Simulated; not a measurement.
# Screened interactions in NiF3 (honeycomb trihalide sheet)

Aim: U, U′ and J for the Ni eg shell of NiF3 (honeycomb trihalide sheet).

Program: an electronic-structure code. Level of theory: non-magnetic PBEsol, then constrained RPA, plane waves, PAW. Results are calculated unless marked as measured.

**1. The structure**

The cell holds 8 atoms: 2 Ni and 6 F. Its edges and angles: a = 5.015 Å, b = 5.015 Å, c = 28.291 Å, α = 90.0°, β = 90.0°, γ = 120.0°. Vacuum lies along c.

The structure was relaxed with PBEsol. The structure was generated from a model, not taken from a measurement. The runs that relaxed it are not among those shown. The program's search for lower electronic states was switched off, so nothing shows that the state found is the lowest. The default PAW set here is soft_2. Its files were made with PBE. The Coulomb interaction is cut off across the vacuum.

**2. PBEsol bands and orbital weights**

This step: DFT, PBEsol, plane waves, PAW.

input.yaml

```yaml
crystal:
  lattice:
    - [4.09505735, -2.04752868, 2.04752868]
    - [-2.04752868, -2.04752868, -4.09505735]
    - [16.33393194, 16.33393194, -16.33393194]
  atoms:
    - { symbol: Ni, position: [0.3333333333, 0.6666666667, 0.3224606945] }
    - { symbol: Ni, position: [0.6666666667, 0.3333333333, 0.3224606945] }
    - { symbol: F, position: [0.3652212113, 0.0, 0.3568760208] }
    - { symbol: F, position: [0.0, 0.3652212113, 0.3568760208] }
    - { symbol: F, position: [0.6347787887, 0.6347787887, 0.3568760208] }
    - { symbol: F, position: [0.6347787887, 0.0, 0.2880453682] }
    - { symbol: F, position: [0.0, 0.6347787887, 0.2880453682] }
    - { symbol: F, position: [0.3652212113, 0.3652212113, 0.2880453682] }
  periodic: [true, true, false]
kpoints:
  mp_grid: { grid: [6, 6, 1] }
  band_path:
    path:
      - [0.0, 0.0, 0.0]
      - [0.5, 0.0, 0.0]
      - [0.33333333, 0.33333333, 0.0]
      - [0.0, 0.0, 0.0]
    npoints: 10
hamiltonian:
  xc: pbesol
scf:
  occupations: { method: gaussian, width: 0.08 }
  n_extra_bands: 24
  max_iter: 150
  lower_state_search: "off"
output:
  eigenvalues: true
  forces: true
  stress: true
  fatbands: true
  write_density: true
  write_potential: true
  elf: true
  volumetric_format: npy
```

Launch:

```sh
$ dft run input.yaml --threads 4 --pin off --max-ram 14745MiB --backend cpu --events-out ev --progress --plain --runs-dir out
```

Numbers of over 12 decimals in the logs are rounded to 6 here.

The log of the run:

```text
Warning: crystal.periodic: the lattice vector that does not repeat stood 1e-7° off the slab's normal, 28.291 Å along it as the deck builds it. The run solves the slab on a vector along the normal, 28.291 Å long, with every atom where it was (on the deck's vector they left 26.34 Å outside them, and the widest stretch free of ions among them is 0.97 Å). A fractional position that the run reports is one of the run's cel [...]
crystal.periodic: the lattice vector that does not repeat stood 1e-7° off the slab's normal, 28.291 Å along it as the deck builds it. The run solves the slab on a vector along the normal, 28.291 Å long, with every atom where it was (on the deck's vector they left 26.34 Å outside them, and the widest stretch free of ions among them is 0.97 Å). A fractional position that the run reports is one of the run's cell, which  [...]
scf.n_extra_bands = 24 over 39 filled bands (N_el = 78.0): the run solves 63 bands
Engine: dft, aarch64-unknown-linux-gnu
Pseudopotentials: kind: paw
Pseudopotential: Ni, paw, valence charge 18, recommended cutoff 420 eV (normal), Ni.paw
Pseudopotential: F, paw, valence charge 7, recommended cutoff 420 eV (normal), F.paw
Functional definition: PBEsol
  exchange = pbesol_x
  correlation = pbesol_c
Crystal: 8 atoms, lattice volume = 616.302 Å³
Basis set: ecut = 420 eV, 12173 PW (Γ), exchange–correlation on 72×72×384 points (8 copies of the dense FFT grid, shifted against one another)
Bands: 63, of which v1, the nominal top of the filled ones, is band 39 counted from 1 (38 counted from 0)
Symmetry: 12 space group operations
Space group: P-31m (ITA 162), of the structure as read, at distance tolerance 8.5e-5 Å
k-points: 7 of 36
Non-local potential: Ni, projectors of the file, l = 0: 3, l = 1: 2, l = 2: 3, l = 3: 1
Non-local potential: F, projectors of the file, l = 0: 2, l = 1: 2, l = 2: 1
PAW form: soft (Blöchl's): semilocal exchange-correlation on the pseudo side does not see the compensation charge
PAW frozen core: Ni, regenerated for the run's functional, and the local potential with it (the file was generated under x = pbe(κ = 0.804, μ = 0.219515), c = pbe(β = 0.066725))
PAW frozen core: F, regenerated for the run's functional, and the local potential with it (the file was generated under x = pbe(κ = 0.804, μ = 0.219515), c = pbe(β = 0.066725))
PAW one-centre angular grid: Ni, 590 points (default); XC on 64 Gauss nodes
PAW one-centre angular grid: F, 110 points (default); XC on 64 Gauss nodes
Initial density: superposition of atomic densities (neutral atoms: chi_scale 0, normalization atom), corrected by the library's trained network
Initial wavefunctions: pseudopotential atomic-orbital guess
Functional: x = pbesol(κ = 0.804, μ = 0.123457), c = pbesol(β = 0.046)
SCF iter   1: F=—  HF=-16407.576710 eV  |F-HF|=—  |Δ(HF+E_count)|=         —  Δρ=7.48e-3  dr2=2.15e-1  ethr=1.77e-3  ⟨swp⟩=7.7  Hψ=2227  notcnv=0  defer=87
preconditioner: auto → LDOS  [metal: Δε(μ)=0.024 eV  Ē_g=17.040 eV  σ=0.080 eV  W_gap=0.16  n_scr=82 (ndim 8)  ℏωp=11.8 eV  f_vac=0.836  D(μ)=17.79/eV (n_scr^D=110)  β→1.0]
SCF iter   2: F=—  HF=-16407.539225 eV  |F-HF|=—  |Δ(HF+E_count)|=   3.75e-2  Δρ=6.31e-3  dr2=1.12e-1  ethr=2.76e-4  ⟨swp⟩=3.6  Hψ=905  notcnv=0  defer=100
SCF iter   3: F=—  HF=-16407.518972 eV  |F-HF|=—  |Δ(HF+E_count)|=   2.03e-2  Δρ=2.62e-3  dr2=3.32e-2  ethr=1.44e-4  ⟨swp⟩=3.3  Hψ=812  notcnv=0  defer=100
SCF iter   4: F=—  HF=-16407.527064 eV  |F-HF|=—  |Δ(HF+E_count)|=   8.09e-3  Δρ=2.71e-3  dr2=3.28e-2  ethr=4.25e-5  ⟨swp⟩=2.0  Hψ=427  notcnv=0  defer=100
SCF iter   5: F=—  HF=-16407.527635 eV  |F-HF|=—  |Δ(HF+E_count)|=   5.70e-4  Δρ=1.95e-3  dr2=1.56e-2  ethr=4.20e-5  ⟨swp⟩=2.1  Hψ=383  notcnv=0  defer=100
SCF iter   6: F=—  HF=-16407.527321 eV  |F-HF|=—  |Δ(HF+E_count)|=   3.14e-4  Δρ=7.80e-4  dr2=2.52e-3  ethr=2.00e-5  ⟨swp⟩=2.0  Hψ=450  notcnv=0  defer=100
SCF iter   7: F=—  HF=-16407.527798 eV  |F-HF|=—  |Δ(HF+E_count)|=   4.78e-4  Δρ=1.96e-4  dr2=3.53e-4  ethr=3.24e-6  ⟨swp⟩=2.3  Hψ=707  notcnv=0  defer=100
SCF iter   8: F=—  HF=-16407.528058 eV  |F-HF|=—  |Δ(HF+E_count)|=   2.60e-4  Δρ=2.24e-4  dr2=1.26e-4  ethr=4.52e-7  ⟨swp⟩=2.7  Hψ=732  notcnv=0  defer=100
SCF iter   9: F=—  HF=-16407.528025 eV  |F-HF|=—  |Δ(HF+E_count)|=   3.30e-5  Δρ=4.68e-5  dr2=6.62e-6  ethr=1.62e-7  ⟨swp⟩=2.9  Hψ=774  notcnv=0  defer=100
SCF iter  10: F=—  HF=-16407.528014 eV  |F-HF|=—  |Δ(HF+E_count)|=   1.15e-5  Δρ=3.36e-6  dr2=5.90e-8  ethr=1.28e-10  ⟨swp⟩=35.1  Hψ=6352  notcnv=0
SCF iter  11: F=-16407.528014 eV  HF=-16407.528014 eV  |F-HF|=2.23e-7  |Δ(HF+E_count)|=   5.43e-7  Δρ=1.01e-6  dr2=3.27e-9  ethr=7.56e-11  ⟨swp⟩=14.6  Hψ=3421  notcnv=0
SCF 1 converged in 11 iterations: F = -16407.528014 eV  dr2 = 3.27e-9
  greatest PAW one-centre occupation: 1.000 electrons in one spin orbital (limit 2), on the Ni atom at site 1 (counted from 0), in its partial waves of l = 1
NSCF: frozen V_eff on 31 k-points
WARN: The output density's exchange-correlation potential varies sharply where the density is thin. Do not read a vacuum level from v_tot or v_xc, or from such a field of the output density. On a cell that repeats whose density bears no net charge and no dipole along the vacuum's axis use v_es (v_loc + v_h of the components); under efield.dipole_correction with no amplitude use v_es + v_field, which holds any externa [...]
SCF converged after 11 iterations
Free energy (F): -16407.528014 eV
Harris-Foulkes:  -16407.528014 eV  (|F-HF|=2.23e-7)
Internal energy: -16407.469522 eV  (E = F + TS)
E sigma→0 (E₀):  -16407.498768 eV
Entropy (-TS):   -0.058493 eV (-7.312 meV/atom)
Fermi energy:    -7.636644 eV
--- Per-component energies (eV) ---
  E_band       = -2250.774276
  E_kinetic    = 1777.909769
  E_local      = -168252.588383  (includes V_loc(G=0)·N_el)
  E_nonlocal   = 1710.622049
  E_hartree    = 82371.993101
  E_xc         = -632.635206
  E_vxc        = -816.346173  (∫ρ·V_xc dr)
  E_paw        = -4337.051703  (= ΣΔE_a)
  E_vpaw       = -1414.366368  (= ΣTr[D̂ρ^β])
  E_aug_tail   = 0.011950  (compensation charges beyond the density's cutoff)
  E_ewald      = 70953.619668
  E_core_change = 0.649234  (= ΣΔE_core)
  E_smearing   = -0.058493  (= −TS)
  E_closure    = 0.000000  (closes the sum)
  Σ components = -16407.528014   (vs F -16407.528014, Δ=0.00e0)
--- Forces (eV/Å), atoms counted from 1 ---
  atom   1  Ni     0.00000000    -0.00000000     0.00000000
  atom   2  Ni    -0.00000000     0.00000000    -0.00000000
  atom   3  F      0.00260743     0.00395324    -0.00395324
  atom   4  F      0.00395324     0.00395324    -0.00260743
  atom   5  F      0.00395324     0.00260743    -0.00395324
  atom   6  F     -0.00260743    -0.00395324     0.00395324
  atom   7  F     -0.00395324    -0.00395324     0.00260743
  atom   8  F     -0.00395324    -0.00260743     0.00395324
  max |Σ_I F_I| component: 6.07e-18 eV/Å
--- 2D stress c σ (N/m, compression-positive) ---
       -0.001421       0.000711      -0.000711
        0.000711      -0.001421      -0.000711
       -0.000711      -0.000711      -0.001421
  P = ½ c Tr σ = -0.0021 N/m
--- Band table (eV; the first three rows and the last of 7) ---
  k-point 0: bands = [... 35 lower, -8.9104, -8.9104, -8.8074, -7.6093, -7.6093, -7.1308, -7.1308, -1.5747 (-1.5747°), ... 20 higher]
  k-point 1: bands = [... 35 lower, -8.8604, -8.8317, -8.8058, -7.6256, -7.6022, -7.2028, -7.1266, -1.2516 (-1.2516°), ... 20 higher]
  k-point 2: bands = [... 35 lower, -8.8666, -8.8000, -8.7130, -7.6551, -7.6315, -7.2834, -7.1238, -0.3795 (-0.3795°), ... 20 higher]
  k-point 6: bands = [... 35 lower, -8.9260, -8.9260, -8.7368, -7.7696, -7.4737, -7.4737, -7.0217, 1.3927 (1.3927°), ... 20 higher]
  ° read free of the cell's end (the report's vacuum.weakly_bound_levels)
```

It took 27 s on 4 threads of Arm Neoverse V2, shared host; peak memory 1.4 GiB.

In the SCF lines HF is the Harris–Foulkes energy and dr2 the Hartree energy of the density residual, in eV; the loop may stop once dr2 is under the threshold and the program's other checks hold. Hψ counts applications of the Hamiltonian.

The electronic bands at the labelled points (eV, zero at the Fermi level):

```csv
point,band 36,band 37,band 38,band 39,band 40,band 41,band 42,band 43
Γ,-1.27,-1.27,-1.17,0.03,0.03,0.51,0.51,6.06
halfway,-1.22,-1.16,-1.13,0.00,0.03,0.38,0.51,6.76
M,-1.26,-1.17,-1.03,-0.04,-0.03,0.35,0.51,8.34
halfway,-1.29,-1.19,-1.07,-0.11,0.06,0.27,0.58,8.51
K,-1.29,-1.29,-1.10,-0.13,0.16,0.16,0.61,9.03
halfway,-1.22,-1.17,-1.12,-0.04,0.06,0.33,0.54,6.98
Γ,-1.27,-1.27,-1.17,0.03,0.03,0.51,0.51,6.06
```

Of the projections kept (Ni 3d, F 2p), the largest for each band there; the rest of the weight can lie on other orbitals:

```csv
point,band 36,band 37,band 38,band 39,band 40,band 41,band 42,band 43
Γ,Ni 3d 0.72,Ni 3d 0.72,Ni 3d 0.73,Ni 3d 0.61,Ni 3d 0.61,Ni 3d 0.57,Ni 3d 0.57,F 2p 0.05
M,Ni 3d 0.74,Ni 3d 0.72,Ni 3d 0.65,Ni 3d 0.62,Ni 3d 0.61,Ni 3d 0.59,Ni 3d 0.58,F 2p 0.08
K,Ni 3d 0.72,Ni 3d 0.72,Ni 3d 0.69,Ni 3d 0.62,Ni 3d 0.61,Ni 3d 0.61,Ni 3d 0.57,F 2p 0.08
Γ,Ni 3d 0.72,Ni 3d 0.72,Ni 3d 0.73,Ni 3d 0.61,Ni 3d 0.61,Ni 3d 0.57,Ni 3d 0.57,F 2p 0.05
```

Valence density in the ca plane at fractional y = 0.333, with atoms of Ni and F within 0.2 Å of it. It is the smooth field of the valence electrons, not physical close to the nuclei.

Ten steps, logarithmic in the rise over the least value, from '0' (0 e/Å³) to '9' (35 e/Å³), each cell a mean:
```
00000000000000000000000125752000000000000000
00000000000000000000001123431000000000000000
00000000000000000000013542110000000000000000
00000000000000000000026985100000000000000000
00000000000000000000027995100000000000000000
00000000000000000000113653100000000000000000
00000000000000000001332211000000000000000000
00000000000000000013664100000000000000000000
00000000000000000014674100000000000000000000
00000000000000000002443100000000000000000000
00000000000000000000111001100000000000000000
00000000000000000000000013431000000000000000
00000000000000000000000036752000000000000000
```
Columns run along c (16.0 Å, from fractional 0.02 to 0.59 of the cell), rows up along a (5.0 Å). Atoms in or near the plane, at fractional coordinates: Ni at (0.32, 0.67), F at (0.36, 0.00), F at (0.29, 0.37).

Electrostatic potential energy in the ca plane at fractional y = 0.333, with atoms of Ni and F within 0.2 Å of it. With pseudopotentials it is smooth inside the atoms' cores, unlike the true potential.

Values in eV, 7 rows by 16 columns, each cell a mean:
```
  0   0   0   0   0   0   0  -2  -8 -33  -7   0   0   0   0   0
  0   0   0   0   0   0  -1  -7 -38 -18  -1   0   0   0   0   0
  0   0   0   0   0   0  -1 -10 -44 -23  -2   0   0   0   0   0
  0   0   0   0   0   0  -1 -18 -20  -7  -1   0   0   0   0   0
  0   0   0   0   0   0  -1 -39 -14  -2   0   0   0   0   0   0
  0   0   0   0   0   0   0 -10  -4  -3  -1   0   0   0   0   0
  0   0   0   0   0   0   0  -1  -4 -33  -7   0   0   0   0   0
```
Columns run along c (16.0 Å, from fractional 0.02 to 0.59 of the cell; values clipped at the 3rd and 97th percentile), rows up along a (5.0 Å). Atoms in or near the plane, at fractional coordinates: Ni at (0.32, 0.67), F at (0.36, 0.00), F at (0.29, 0.37).

(Continued in part 2 of 2.)

[Paths, hosts, dates, memory and timing lines, banners, echoed tables and standing remarks are left out of the program output.]

[Logs are printed without paths, hosts, clocks, repeated set-up lines and the standing remarks that a program may print on its own settings, such as how far it seeks lower states.]

[Runs of the session that timed out or met a known fault of the program may be left out.]

[Hosts, paths, dates, database ids (printed as entryN), source tags and the programs' standing remarks are cut or masked in the printed files.]
